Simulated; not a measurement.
# Generalised stacking fault on (110) of a LiCl-LiBr solid solution (56 atoms): a short ab initio trajectory

How do the atoms of generalised stacking fault on (110) of a LiCl-LiBr solid solution (56 atoms) move, and what local order do they keep?

Calculated with an electronic-structure code; Kohn-Sham DFT, PBE, PAW (set soft_2), plane waves.

This is a report of a sequence of runs, with most program output left out.

### 1. Set-up

The cell holds 56 atoms: 28 Li, 10 Br and 18 Cl. Its edges and angles: a = 7.448 Å, b = 5.266 Å, c = 26.296 Å, α = 90.0°, β = 87.3°, γ = 90.0°. It derives from LiCl and LiBr. Rock-salt LiCl lattice (a = 5.2663 Å, the value set for the mixture), cell with z along [110], 2 x 1 x 7 periods; the third cell vector is tilted by 0.333 of 1/2[1-10] and lengthened by 0.2 Å, so the cell holds one fault; displaced by a Gaussian of 0.01 Å; 10 of 28 Cl sites given to Br at random (lattice constant by Vegard's rule between LiCl and LiBr).

Limits known from the start: The cell is under 6 Å thick along one periodic direction, so every atom has periodic images of itself close by, which move with it. The host structure and its lattice constant were typed by rule, without a check against the phase diagram.

### 2. Single point at the start

A single point comes first, to see the forces before anything moves.

The input, input.yaml:

```yaml
crystal:
  lattice:
    - [7.44767, 0.0, 0.0]
    - [0.0, 5.2663, 0.0]
    - [1.2413, 0.0, 26.26686]
  atoms:
    - { symbol: Li, position: [0.83646, 0.00218, 0.992] }
    - { symbol: Br, position: [0.73805, 0.0014, 0.07085] }
    - { symbol: Li, position: [0.97678, 0.99891, 0.14148] }
    - { symbol: Cl, position: [0.71346, 0.00223, 0.21221] }
    - { symbol: Li, position: [0.95372, 0.00101, 0.28303] }
    - { symbol: Cl, position: [0.69015, 0.00063, 0.35393] }
    - { symbol: Li, position: [0.92776, 0.00064, 0.42515] }
    - { symbol: Cl, position: [0.66729, 0.00185, 0.49638] }
[... 44 atom lines left out ...]
    - { symbol: Li, position: [0.61995, 0.50001, 0.77954] }
    - { symbol: Br, position: [0.35606, 0.50152, 0.85002] }
    - { symbol: Li, position: [0.59543, 0.49745, 0.92088] }
    - { symbol: Br, position: [0.33377, 0.50399, 0.99235] }
kpoints:
  mp_grid: { grid: [1, 2, 1] }
hamiltonian:
  xc: pbe
scf:
  occupations: { method: fermi_dirac, width: 0.025 }
output:
  forces: true
  stress: true
```

Started as:

```console
> dft run input.yaml --threads 4 --pin off --max-ram 8192MiB --backend cpu --events-out ev --progress --plain --runs-dir out
```

Wall time 6.4 s (4 threads of Arm Neoverse V2, shared host); peak memory 2.2 GiB; 25 s of CPU time.

Numbers from this run:

```yaml
free_energy: -53085.9580 eV
free_energy_per_atom: -947.9635 eV/atom
scf_cycles: 7
pressure: 1.95 GPa
r_m_s_force_component: 0.3418 eV/Å
longest_force: 1.87 eV/Å
fermi_energy: 4.833 eV
```

The r.m.s. force component of 0.34 eV/Å and the pressure of 2.0 GPa set the starting point.

Neighbours are counted within 3.06 Å (Li-Cl), 3.02 Å (Li-Br).

Length of the force by element and coordination:

```tsv
element	coordination	atoms	mean length of the force (eV/Å)	spread	least	most
Br	all	10	0.569	0.758	0.0233	1.87
Br	5	3	1.72	0.174	1.47	1.87
Br	6	7	0.0776	0.0373	0.0233	0.148
Cl	all	18	0.119	0.204	0.0312	0.951
Cl	5	1	0.951	0	0.951	0.951
Cl	6	17	0.0706	0.0341	0.0312	0.153
Li	all	28	0.342	0.476	0.0111	1.73
Li	5	4	1.40	0.473	0.589	1.73
Li	6	24	0.165	0.0912	0.0111	0.265
```

### 3. Dynamics started at 900 K

A Langevin thermostat couples each atom to a heat bath, at the price of damped dynamics. The time step is 1.0 fs.

input.yaml, as its differences from that of step 2:

```diff
@@ -16 +16,8 @@
   stress: true
+md:
+  timestep: 1.0
+  n_steps: 86
+  ensemble: nvt_langevin
+  temperature: 900
+  initial_velocities: maxwell_boltzmann
+  seed: 1793
```

The job ended after 7.3 min (4 threads; peak memory 2.5 GiB).

The program notes that the SCF threshold is loose for the stress and it switched symmetry off.

The trajectory, sampled:

```tsv
time (fs)	T (K)	potential (meV/atom)
0.0	884	0.0
6.0	881	0.1
11.0	887	3.9
17.0	728	15.9
23.0	643	31.6
29.0	576	45.9
34.0	554	56.3
40.0	537	64.8
46.0	582	68.0
52.0	625	66.2
57.0	637	63.1
63.0	657	59.9
69.0	726	58.6
75.0	784	60.2
80.0	830	62.9
86.0	845	66.4
```

Mean square displacement from the first frame to the last: Li 0.27 Å², Br 0.083 Å², Cl 0.15 Å².

The mean square displacement by time lag:

```tsv
time lag (fs)	Br (Å²)	Cl (Å²)	Li (Å²)
1.0	2.1e-5	4.8e-5	2.6e-4
2.0	8.3e-5	1.9e-4	0.00105
4.0	3.3e-4	7.5e-4	0.00413
6.0	7.2e-4	0.00164	0.00913
8.0	0.00127	0.00286	0.0159
9.0	0.00159	0.00359	0.0200
11.0	0.00234	0.00524	0.0291
13.0	0.00321	0.00715	0.0397
15.0	0.00421	0.00929	0.0514
16.0	0.00475	0.0104	0.0577
18.0	0.00591	0.0129	0.0708
20.0	0.00717	0.0155	0.0846
22.0	0.00855	0.0183	0.0988
23.0	0.00928	0.0198	0.106
25.0	0.0108	0.0228	0.121
27.0	0.0125	0.0259	0.135
29.0	0.0142	0.0292	0.149
30.0	0.0151	0.0308	0.156
32.0	0.0170	0.0342	0.170
34.0	0.0191	0.0377	0.183
36.0	0.0212	0.0412	0.195
37.0	0.0223	0.0430	0.200
39.0	0.0245	0.0467	0.211
41.0	0.0268	0.0504	0.220
43.0	0.0292	0.0541	0.228
```

Over the second half of 86 fs the temperature averages 703 K, rising from about 589 to 830 K (means over the first and last quarter of that half). From first frame to last Li has the largest mean square displacement, 0.27 Å² at the end; the farthest move is 1.17 Å. The mean temperature of 703 K lies well off the 900 K of the input, so the thermostat hasn't yet brought the run to equilibrium. The run spans 0.09 ps, too short for its means to be equilibrium values.

### 4. Local order late in the run

The g(r) is a mean over the second half.

Density 2.63 g/cm³, 18.40 Å³ an atom.

Mean of 16 frames. Pair distribution functions g(r), in bins of 0.2 Å:

```tsv
r (Å)	total	Li-Li	Li-Cl	Li-Br	Cl-Cl	Cl-Br	Br-Br
2.00	0.05	0.00	0.15	0.00	0.00	0.00	0.00
2.20	0.91	0.00	2.30	0.94	0.00	0.00	0.00
2.40	1.57	0.00	3.77	2.05	0.00	0.00	0.00
2.60	1.73	0.00	2.73	4.79	0.00	0.00	0.00
2.80	1.10	0.13	2.04	2.33	0.00	0.00	0.00
3.00	0.71	0.46	1.29	0.92	0.00	0.11	0.00
3.20	0.66	1.08	0.62	0.64	0.27	0.43	0.00
3.40	0.94	2.12	0.11	0.24	1.34	1.08	2.23
3.60	1.94	2.86	0.04	0.20	4.22	5.02	5.11
3.80	1.61	2.49	0.03	0.15	4.59	3.56	2.34
4.00	0.99	1.74	0.30	0.51	1.61	1.22	1.81
4.20	0.80	1.04	0.76	0.74	0.83	0.45	0.94
4.40	0.79	0.51	1.28	1.22	0.00	0.30	0.00
4.60	0.83	0.31	1.49	1.45	0.00	0.11	0.14
4.80	0.63	0.33	1.08	0.69	0.07	0.43	0.58
5.00	0.48	0.30	0.51	0.61	0.51	0.61	0.33
5.20	1.07	1.57	0.44	0.74	1.98	0.82	3.11
5.40	0.67	0.48	0.80	1.06	0.44	0.31	0.51
5.60	1.16	0.45	2.23	1.47	0.14	0.47	0.17
5.80	1.35	0.68	2.33	2.14	0.34	0.12	0.00
6.00	1.50	1.00	2.17	2.20	0.71	0.67	0.20
6.20	1.46	1.42	1.35	1.46	1.48	1.85	1.26
6.40	1.36	1.60	0.59	0.64	2.47	2.83	2.34
6.60	1.03	1.60	0.27	0.28	2.08	1.82	2.21
6.80	0.61	1.19	0.08	0.24	0.95	0.99	1.02
7.00	0.40	0.90	0.06	0.21	0.52	0.51	0.09
7.20	0.48	0.83	0.15	0.30	0.58	0.96	0.16
7.40	0.96	1.29	0.61	0.58	1.55	0.88	2.43
```

### 5. Single point at the last frame

The last frame is solved again with fuller output, to read the electronic structure of a thermally displaced geometry.

The input, input.yaml:

```yaml
crystal:
  lattice:
    - [7.44767, 0.0, 0.0]
    - [0.0, 5.2663, 0.0]
    - [1.2413, 0.0, 26.26686]
  atoms:
    - { symbol: Li, position: [0.86662, 0.0774, 0.99515] }
    - { symbol: Br, position: [0.765, 0.99351, 0.06999] }
    - { symbol: Li, position: [0.99697, 0.03473, 0.14653] }
    - { symbol: Cl, position: [0.67016, 0.00516, 0.22534] }
    [... 46 atom lines left out ...]
    - { symbol: Li, position: [0.67062, 0.53739, 0.63318] }
    - { symbol: Br, position: [0.40754, 0.48234, 0.70013] }
    - { symbol: Li, position: [0.64592, 0.53007, 0.7841] }
    - { symbol: Br, position: [0.3404, 0.49502, 0.83745] }
    - { symbol: Li, position: [0.61995, 0.61445, 0.91505] }
    - { symbol: Br, position: [0.34285, 0.46804, 0.98763] }
kpoints:
  mp_grid: { grid: [2, 3, 1] }
hamiltonian:
  xc: pbe
scf:
  occupations: { method: fermi_dirac, width: 0.025 }
output:
  forces: true
  stress: true
  populations: true
  dos:
    method: { smearing: { sigma: 0.08 } }
    de: 0.1
    projected: { site_lists: { Br: [Br], Cl: [Cl], Li: [Li] } }
  eigenvalues: true
  write_density: true
  write_potential: true
  volumetric_format: npy
```

Elapsed: 45 s, on 4 threads; peak memory 2.9 GiB.

Read from the output:

* free energy: -53084.6265 eV
* free energy per atom: -947.9398 eV/atom
* SCF cycles: 8
* pressure: 2.797 GPa
* r.m.s. force component: 0.4603 eV/Å
* longest force: 1.872 eV/Å
* Fermi energy: 4.815 eV
* gap (highest filled to lowest empty level): 4.461 eV
* spilling of the projection: 0.006651

Length of the force by element:

```tsv
element	coordination	atoms	mean length of the force (eV/Å)	spread	least	most
Br	all	10	1.07	0.508	0.514	1.87
Cl	all	18	0.581	0.369	0.159	1.48
Li	all	28	0.527	0.433	0.0644	1.72
```

Löwdin charges by element (they lack the spilled electrons, 0.033 e an atom on average):

```tsv
element	coordination	atoms	mean charge (e)	spread	least	most
Br	all	10	-0.546	0.0094	-0.570	-0.538
Cl	all	18	-0.629	0.0064	-0.643	-0.616
Li	all	28	0.666	0.0152	0.635	0.705
```

States in the cell by windows of 1 eV, zero at the Fermi level; the larger projections on atomic orbitals stand beside the total:

```tsv
from (eV)	to (eV)	total	Cl p	Br p	Li s
-14	-7	0.0	0.0	0.0	0.0
-7	-6	5.2	4.1	0.6	0.4
-6	-5	42.2	26.6	12.1	2.7
-5	-4	50.7	35.3	13.0	1.5
-4	-3	53.1	30.2	21.6	0.5
-3	-2	16.8	7.0	9.6	0.1
-2	2	0.0	0.0	0.0	0.0
2	3	1.6	0.1	0.0	0.7
3	4	16.2	0.5	0.3	6.1
4	5	32.9	0.7	0.5	10.5
```

The curve was stored every 0.10 eV, coarse against its broadening of 0.08 eV, so these counts are rough.

Between -26 and -14 eV lie 56 more states.

The stored curve holds about 224 of the 280 electrons; the rest, give or take the few that broadening carries across the Fermi level, lie in deeper levels below its range.

The levels nearest the highest filled one (over half full), pooled over k-points and spins:

```tsv
level less the highest filled one (eV)	occupation
-0.337	2
-0.322	2
-0.296	2
-0.249	2
-0.0909	2
0	2
4.46	0
4.86	0
5.06	0
5.21	0
5.31	0
5.32	0
```

Valence density in the ca plane at fractional y = 0.002, with atoms of Br and Li and Cl within 0.2 Å of it. It is the smooth field of the valence electrons, not physical close to the nuclei.

Values in e/Å³, 11 rows by 16 columns, each cell a mean:
```
0.3 0.1 0.1 3.8 0.4 0.1 0.1 2.1 0.1 0.1 1.0 0.5 0.1 0.6 0.3 0.0
0.0 0.2 0.1 0.6 0.2 0.3 0.1 0.2 0.2 0.2 0.1 0.1 0.2 1.7 1.1 0.0
0.1 1.1 0.7 0.1 0.4 1.4 0.6 0.1 0.9 1.1 0.1 0.2 1.0 0.5 0.1 0.2
0.2 1.1 1.2 0.1 0.5 1.2 0.8 0.1 1.1 1.1 0.2 0.4 1.3 1.0 0.1 0.7
0.1 1.0 0.8 0.1 0.2 0.8 0.3 0.1 0.7 1.0 0.1 0.2 1.2 0.7 0.1 0.6
1.0 0.2 0.2 2.6 0.1 0.1 1.2 0.7 0.1 0.1 0.2 0.1 0.2 0.1 0.0 0.2
0.6 0.1 0.0 0.9 0.1 0.1 2.0 1.2 0.1 0.1 0.6 0.5 0.0 0.0 1.0 1.8
0.1 0.4 0.1 0.1 0.5 0.7 0.2 0.1 0.5 0.4 0.1 0.2 0.4 0.1 0.4 0.8
0.5 1.5 0.5 0.1 0.8 0.8 0.4 0.2 1.2 1.1 0.1 0.5 1.4 0.5 0.0 0.2
0.6 1.4 0.6 0.1 0.7 1.0 0.3 0.2 1.2 1.1 0.1 0.7 1.3 0.7 0.0 0.3
0.6 0.7 0.2 0.2 0.2 0.4 0.1 0.2 0.4 0.4 0.2 0.3 0.8 0.3 0.0 0.1
```
Columns run along c (16.0 Å, from fractional 0.16 to 0.77 of the cell), rows up along a (7.4 Å). Atoms in or near the plane, at fractional coordinates: Cl at (0.23, 0.67), Li at (0.29, 0.93), Cl at (0.37, 0.69), Cl at (0.50, 0.68), Cl at (0.64, 0.66), Li at (0.68, 0.87), Cl at (0.21, 0.16), Li at (0.29, 0.46), Br at (0.35, 0.19), Li at (0.42, 0.43), Cl at (0.49, 0.18), Cl at (0.63, 0.15), Li at (0.73, 0.37).

Electrostatic potential energy in the ca plane at fractional y = 0.002, with atoms of Br and Li and Cl within 0.2 Å of it. With pseudopotentials it is smooth inside the atoms' cores, unlike the true potential.

Values in eV, 11 rows by 16 columns, each cell a mean:
```
  5   2 -13   5   8  -4 -23   5   7 -10 -11   7   3 -18   3   4
-31   3   5   7   7   2  -6   4   5   1   1   6   6  -1   5   2
-53  -2   8   2 -20   4   6 -13 -26   6   5 -21  -3   7   0 -13
-26   4   8  -7 -47  -3   7 -20 -39   6   4 -43 -16   8 -14 -43
  6   6   3   1 -19   1   2   1  -6   4   6 -13  -1   6  -3 -22
  8   5 -16   1   6  -6 -16   6   3 -16   3   7   5  -4   4   6
  0   4 -11   2   7  -1  -8   5   2 -22   2   8   5 -15   2   8
-47  -6   5   4   5   6   4 -11  -4   2   4  -3   5   1   3   5
-52 -11   7 -16 -23   7   5 -45 -31   6  -2 -42  -4   6 -17 -23
-10   2   3 -21 -32   6   5 -33 -22   6  -1 -38  -4   6 -24 -34
  7   0 -18   0  -2   3  -2   2   4   0   0   1   4  -3  -1  -4
```
Columns run along c (16.0 Å, from fractional 0.06 to 0.67 of the cell; values clipped at the 3rd and 97th percentile), rows up along a (7.4 Å). Atoms in or near the plane, at fractional coordinates: Br at (0.07, 0.76), Li at (0.15, 0.00), Cl at (0.23, 0.67), Li at (0.29, 0.93), Cl at (0.37, 0.69), Cl at (0.50, 0.68), Cl at (0.64, 0.66), Br at (0.08, 0.25), Cl at (0.21, 0.16), Li at (0.29, 0.46), Br at (0.35, 0.19), Li at (0.42, 0.43), Cl at (0.49, 0.18), Cl at (0.63, 0.15).

Mean Löwdin charges: Br -0.55, Cl -0.63, Li +0.67 e (they miss 0.67 % of the electrons, so they add up to more than the cell's charge).

Local excerpt of 12 atoms (numbers count through the whole input) about Li11, whose charge lies farthest from its element's mean; x, y, z are measured from there.

```tsv
atom	x	y	z	distance (Å)	bonds	Löwdin charge (e)	Fx	Fy	Fz (eV/Å)
Li11	0.00	0.00	0.00	0.00	5	0.71	0.84	-0.16	0.88
Cl10	-1.64	-0.04	-1.23	2.05	5	-0.63	-0.49	-0.34	-0.58
Cl24	2.02	-0.33	-1.43	2.49	5	-0.63	0.28	0.24	0.85
Cl38	0.19	-2.44	0.76	2.56	6	-0.62	0.00	-0.35	-0.12
Cl38	0.19	2.83	0.76	2.93	6	-0.62	0.00	-0.35	-0.12
Cl12	-1.66	-0.05	2.51	3.01	6	-0.62	-0.01	-0.21	0.10
Li9	0.43	-0.54	-3.01	3.09	6	0.69	-0.43	0.21	-0.55
Li37	1.82	2.38	-0.91	3.13	5	0.67	0.28	0.10	-0.31
Li51	-1.55	2.63	-1.31	3.32	6	0.67	0.03	-0.06	-0.01
Li51	-1.55	-2.64	-1.31	3.33	6	0.67	0.03	-0.06	-0.01
Cl26	2.00	0.20	2.77	3.42	5	-0.63	-0.38	-1.00	-0.80
Li37	1.82	-2.89	-0.91	3.53	5	0.67	0.28	0.10	-0.31
```

The column of bonds counts only the pairs Li-Cl within 3.06 Å, Li-Br within 3.12 Å; other neighbours, such as metal atoms beside each other in a compound, aren't counted, and periodic images can show an atom twice.

### 6. A run with a doubtful setting

A doubtful change is made on purpose, to see how the program answers.

This step: Kohn-Sham DFT, PBE+U, PAW (set soft_2), plane waves.

input.yaml, the sections that differ from step 5:

```yaml
hamiltonian:
  xc: pbe
  hubbard: { sites: [{ species: Cl, l: f, u_eff: 30.0 }] }
scf:
  occupations: { method: fermi_dirac, width: 0.025 }
  max_iter: 100
output:
  forces: true
# crystal, kpoints: as in step 5
```

Run time: 0.07 s. Hardware: 4 threads; peak memory 0.08 GiB.

The run ended with an error.

The program's message: “Error: inconsistent input (hamiltonian.hubbard.sites[].l, hamiltonian.hubbard.sites[].shell): the file of Cl doesn't list 4f, and it can't be added: PBE doesn't bind the shell 4f of the free atom, who …”

The fault in the input: a U on a shell that isn't there (hamiltonian.hubbard.sites = [{"species": "Cl", "l": "f", "u_eff": 30.0}]). The fix is to take out hamiltonian.hubbard.sites.

### 7. Changed: scf.mixing.preconditioner = "local_kerker"

Changed here: scf.mixing.preconditioner = "local_kerker".

This step: Kohn-Sham DFT, PBE, PAW (set soft_2), plane waves.

input.yaml, the sections that differ from step 6:

```yaml
hamiltonian:
  xc: pbe
scf:
  occupations: { method: fermi_dirac, width: 0.025 }
  mixing: { preconditioner: local_kerker }
output:
  forces: true
  stress: true
  populations: true
  dos:
    method: { smearing: { sigma: 0.15 } }
    de: 0.1
    projected: { site_lists: { Br: [Br], Cl: [Cl], Li: [Li] } }
  eigenvalues: true
# crystal, kpoints: as in step 6
```

Elapsed: 40 s, on 4 threads; peak memory 2.9 GiB.

Geometry and reference: those of the single point at the last frame.

Forces differ from those of the single point at the last frame by 0.011 meV/Å r.m.s., 0.0023 % of their size.

### 8. Outcome

```json
{
 "mean temperature, second half": "703.5 K",
 "temperature swing, second half": "97.03 K",
 "mean pressure, second half": "4.441 GPa",
 "free energy per atom": "-947.9398 eV/atom",
 "density": "2.63 g/cm³",
 "pressure": "2.797 GPa",
 "r.m.s. force component": "0.4603 eV/Å",
 "gap (highest filled to lowest empty level)": "4.461 eV",
 "wall time of the 4 DFT runs": "8.8 min"
}
```

**Reading.** Over the second half of 86 fs the temperature averages 703 K, rising from about 589 to 830 K (means over the first and last quarter of that half). The mean temperature of 703 K lies well off the 900 K of the input, so the thermostat hasn't yet brought the run to equilibrium. The run spans 0.09 ps, too short for its means to be equilibrium values. Between filled and empty levels lie 4.46 eV on the run's k-points; the mesh holds the band edges only if they fold onto it, so the gap at this level can be narrower or closed, while semilocal functionals tend to narrow gaps against experiment.

**Limits.** The dynamics ran on a 1×2×1 mesh and the single point on 2×3×1, so their forces and energies differ by that too. The pressure of 2.8 GPa is that of one thermal frame at a volume set beforehand, without the kinetic term.

[Logs are printed without paths, hosts, clocks, repeated set-up lines and the standing remarks that a program may print on its own settings, such as how far it seeks lower states.]

[Hosts, paths, dates, database ids (printed as entryN), source tags and the programs' standing remarks are cut or masked in the printed files.]
